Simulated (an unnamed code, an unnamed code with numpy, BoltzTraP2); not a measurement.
# Strain and the band edges of LiTlI2 (invented, CuAu-ordered zincblende type), part 2 of 2

Wanted: volume and shear deformation potentials of LiTlI2 (invented, CuAu-ordered zincblende type), with elastic constants from the same runs. The cell was relaxed beforehand at this level; its volume lies 14.2 % over that of the starting entry.

unnamed code; DFT LDA, scalar-relativistic, plane waves, PAW.

So far. Step 5 (Strained cell: uniform, -0.5 %): The pressure is 0.24 GPa.

## Step 9: Strained cell: along z, -0.5 %

The same strain reversed: the difference of the two runs gives the linear term.

The cell differs from the one that the last finished run ended in (c 7.621 → 7.545 Å).

input.yaml

```yaml
crystal:
  lattice:
    - [4.5746715792, 0.0, 0.0]
    - [0.0, 4.5746715792, 0.0]
    - [0.0, 0.0, 7.5453991778]
  atoms:
    - { symbol: Li, position: [0.0, 0.0, 0.0] }
    - { symbol: Tl, position: [0.5, 0.5, 0.5] }
    - { symbol: I, position: [0.0, 0.5, 0.1914459078] }
    - { symbol: I, position: [0.5, 0.0, 0.8085540922] }
kpoints:
  mp_grid: { grid: [6, 6, 4] }
hamiltonian:
  xc: lda
scf:
  occupations: { method: gaussian, width: 0.01 }
  n_extra_bands: 8
output:
  forces: true
  stress: true
  eigenvalues: true
  eigenstates:
    kpoints:
      - [0.5, 0.5, 0.0]
      - [0.0, 0.5, 0.5]
      - [0.5, 0.0, 0.5]
      - [0.0, 0.0, 0.5]
      - [0.0, 0.0, 0.5]
  write_potential: true
  volumetric_format: npy
relax:
  adjacent_minimum: "off"
  f_tol: 0.002
  max_steps: 30
```

Launch:

```sh
dft run input.yaml --threads 2 --pin off --max-ram 5120MiB --backend cpu --events-out ev --progress --plain --runs-dir out
```

Numbers of over 12 decimals in the logs are rounded to 6 here.

What it wrote:

```text
[...]
Crystal: 4 atoms, lattice volume = 157.907 Å³
Basis set: ecut = 420 eV, 3113 PW (Γ)
Bands: 33, of which v1, the nominal top of the filled ones, is band 25 counted from 1 (24 counted from 0)
Symmetry: 8 space group operations
[...]
k-points: 30 of 144 (time reversal used)
[...]
k-point 29: bands = [... 21 lower, 1.2033, 1.2033, 1.2248, 3.2109, 6.3679, 6.3679, 7.7352, 8.2499, ... 4 higher]
--- Relaxed structure (3 steps of the walk, 3 accepted, 0 SCFs on fresh bases) ---
  F+E_penalty+E_count = -26063.00738211 eV   max|allowed force component| = 5.114e-5 eV/Å
  atoms:
    - { symbol: Li, position: [0, 0.0, 0.0] }
    - { symbol: Tl, position: [0.5, 0.5, 0.500000] }
    - { symbol: I, position: [0, 0.5, 0.190930] }
    - { symbol: I, position: [0.5, 0.0, 0.809070] }
[key lines of the parts left out:]
SCF converged after 3 iterations
Free energy (F): -26063.007382 eV
Fermi energy:    4.443076 eV
P = ⅓ Tr σ = 0.0961 GPa (0.961 kbar)
```

Run time: 23 s. Hardware: 2 threads of Arm Neoverse V2, shared host; peak memory 0.44 GiB.

From the run's Fermi level; bands 1 to 25 are filled. Levels at the listed points:

```csv
k1,k2,k3,band 23 (eV),band 24 (eV),band 25 (eV),band 26 (eV),band 27 (eV),band 28 (eV)
0.5,0.5,0,-3.143,-3.133,-2.198,1.123,1.123,3.788
0,0.5,0.5,-2.524,-2.349,-2.162,1.307,3.378,3.411
0.5,0,0.5,-2.524,-2.349,-2.162,1.307,3.378,3.411
0,0,0.5,-2.226,-2.226,-1.127,1.684,2.92,3.426
0,0,0.5,-2.226,-2.226,-1.127,1.684,2.92,3.426
```

## Step 10: Deformation potentials

Levels of different cells share no zero. Differences between bands need none; single edges are taken against the potential at the nuclei and a deep semicore band.

This step: DFT LDA, scalar-relativistic, plane waves, PAW (unnamed code with numpy post-processing).

This step gave:

| Quantity | Value |
| --- | --- |
| modulus for uniform scaling (Voigt) | 15.9 GPa |
| conduction volume potential | 2.869 eV, from the deepest semicore band |
| valence volume potential | -0.093 eV, from the deepest semicore band |
| longitudinal constants | 16.2, 16.2, 26.3 GPa, along x, y and z of the run's Cartesian frame, ions relaxed |
| effective acoustic potentials | 3.08, 0.58 eV, electrons and holes, as the scattering model takes them: the volume part, with a shear part where a uniaxial potential or b and d were obtained; below cubic symmetry the r.m.s. over the strain directions that were run, each counted once |
| bulk modulus | 12.1 GPa |
| volume deformation potential of the gap | 2.962 eV, dE_gap/dlnV |
| pressure coefficient of the gap | -294.1 meV/GPa |

Central differences at +-0.005; hydro per unit volume strain; mean over a degenerate set; potential at the nuclei: smooth potential under a Gaussian of 0.2 Å, mean over atoms; neither reference gives absolute potentials. Deformation, by row:

```csv
strain,band,point,kx (Å⁻¹),ky (Å⁻¹),kz (Å⁻¹),"dE/d(strain), from the electrostatic potential at the nuclei (eV)",the same from the deepest semicore band (eV),lowest branch less the mean (eV),highest branch less the mean (eV)
hydro,conduction,M,-0.687,-0.687,0,1.208,2.869,0,0
hydro,conduction,R,0,-0.687,-0.414,0.374,2.036,-,-
hydro,conduction,Z,0,0,-0.414,-0.898,0.764,-,-
hydro,valence,Z,0,0,-0.414,-1.754,-0.093,-,-
xx,conduction,M,-0.687,-0.687,0,1.648,3.489,-2.03,2.03
xx,conduction,R,0,-0.687,-0.414,1.277,3.117,-,-
xx,conduction,R,-0.687,0,-0.414,3.183,5.023,-,-
xx,conduction,Z,0,0,-0.414,-1.256,0.584,-,-
xx,valence,Z,0,0,-0.414,-1.592,0.248,-,-
zz,conduction,M,-0.687,-0.687,0,0.327,1.625,0,0
zz,conduction,R,0,-0.687,-0.414,-3.341,-2.043,-,-
zz,conduction,Z,0,0,-0.414,-0.177,1.122,-,-
zz,valence,Z,0,0,-0.414,-2.077,-0.779,-,-
```

One per cent more volume, by uniform scaling, moves the gap of 2.26 eV by +30 meV.

## Step 11: What came out

* modulus for uniform scaling (Voigt): 15.9 GPa
* conduction volume potential: 2.869 eV, from the deepest semicore band
* valence volume potential: -0.093 eV, from the deepest semicore band
* longitudinal constants: 16.2, 16.2, 26.3 GPa, along x, y and z of the run's Cartesian frame, ions relaxed
* effective acoustic potentials: 3.08, 0.58 eV, electrons and holes, as the scattering model takes them: the volume part, with a shear part where a uniaxial potential or b and d were obtained; below cubic symmetry the r.m.s. over the strain directions that were run, each counted once
* bulk modulus: 12.1 GPa
* volume deformation potential of the gap: 2.962 eV, dE_gap/dlnV
* pressure coefficient of the gap: -294.1 meV/GPa

What this shows: The gap changes by 2.96 eV per unit of uniform volume strain, and by -294 meV per GPa of hydrostatic pressure. Uniform shrinking of the cell narrows the gap. Pressure strains the axes unevenly, the soft one most, so the pressure coefficient follows from the strain along each axis and is not the volume potential over the bulk modulus. Differences between bands need no reference. Shifts of a single edge depend on the reference, and neither one used here is absolute. Spin–orbit coupling is left out, which can shift and split bands of the heavier elements. The structure was built on a prototype and is not known to exist; its stability against other structures was not tested. Below cubic symmetry pressure strains the axes unequally, so the pressure coefficient is built from the potentials along the axes and differs from −a/B.

[Launcher and loader lines and one remark on files are left out of these logs.]

[Logs are printed without paths, hosts, clocks, repeated set-up lines and the standing remarks that a program may print on its own settings, such as how far it seeks lower states.]

[Hosts, paths, dates, database ids (printed as entryN), source tags and the programs' standing remarks are cut or masked in the printed files.]
